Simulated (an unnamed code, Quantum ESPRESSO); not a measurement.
## ZrS2: gap against the number of layers

Free-standing films of 1T ZrS2 with about 15 Å of vacuum are relaxed in their plane. How does the gap close with thickness?

Calculated with the unnamed code, PBE-D3(BJ), PAW files of the set soft_1, cutoff 600 eV, Fermi–Dirac smearing 0.02 eV, k-mesh 11×11×2, no spin polarisation, no spin-orbit coupling in one row; meshes follow the cell at fixed spacing.

| layers N | atoms | space group | in-plane a (Å) | gap (eV) | lowest empty level | energy above the first row (meV a formula unit) | 1/N |
| --- | --- | --- | --- | --- | --- | --- | --- |
| 1 | 3 | P-3m1 | 3.6485 | 1.104 | off Γ, indirect | 0.0 | 1.0000 |
| 2 | 6 | P-3m1 | 3.6418 | 1.013 | off Γ, indirect | −139.0 | 0.5000 |
| 3 | 9 | P-3m1 | 3.6397 | 0.974 | off Γ, indirect | −189.3 | 0.3333 |
| 5 | 15 | P-3m1 | 3.6377 | 0.832 | off Γ, indirect | −230.3 | 0.2000 |
| 6 | 18 | P-3m1 | 3.6374 | 0.796 | off Γ, indirect | −240.7 | 0.1667 |

**Question.** Estimate the gap at N = 4, a row left out above.

The gap is fitted as a line in 1/N, without the monolayer, which has no neighbour layer.

A straight line through the 4 rows: the means are 0.3 for 1/N and 0.9038 for the gap, Σ(Δx)² = 0.06888 and ΣΔxΔy = 0.04573, so the slope is 0.04573/0.06888 = 0.6639 and the intercept 0.9038 − (0.6639)(0.3) = 0.7046.

The line gives 0.871 eV. The run itself gives 0.896 eV, so the estimate misses by 0.025 eV; the fitted rows themselves lie up to 0.048 eV off the law.

The intercept, 0.70 eV, is the line's guess at the bulk gap; confinement often falls faster than 1/N, which would put the true value higher. The bulk run at this level gives 0.66 eV. Semilocal functionals give gaps that are too small, and the error differs from valley to valley, so the order of close valleys can be wrong too.

Wall times in the study that this comes from, which may hold more runs than are used here (PBE-D3(BJ), ZrS2), on shared hosts:

| program | run | atoms | k-mesh | cutoff | hardware | wall time |
| --- | --- | --- | --- | --- | --- | --- |
| unnamed code | cell relaxation and bands | 3 | 11×11×2 | 600 eV | 4 threads of Intel Xeon Platinum 8223CL at 3.00GHz (Skylake/Cascade Lake) | 31 s |
| unnamed code | cell relaxation and bands | 6 | 11×11×2 | 600 eV | 4 threads of AMD EPYC 7B13 (Zen 3) | 69 s |
| unnamed code | cell relaxation and bands | 9 | 11×11×2 | 600 eV | 4 threads of Arm Neoverse V1 | 3 min |
| unnamed code | cell relaxation and bands | 12 | 11×11×1 | 600 eV | 8 threads of Arm Neoverse N1 | 4 min |
| unnamed code | cell relaxation and bands | 15 | 11×11×1 | 600 eV | 8 threads of Arm Neoverse N1 | 4.5 min |
| unnamed code | cell relaxation and bands | 18 | 11×11×1 | 600 eV | 8 threads of Arm Neoverse N1 | 6 min |
| unnamed code | cell relaxation and bands | 3 | 9×9×5 | 600 eV | 4 threads of Arm Neoverse V2 | 5 s |

[This study's Quantum ESPRESSO runs used version 7.5.]
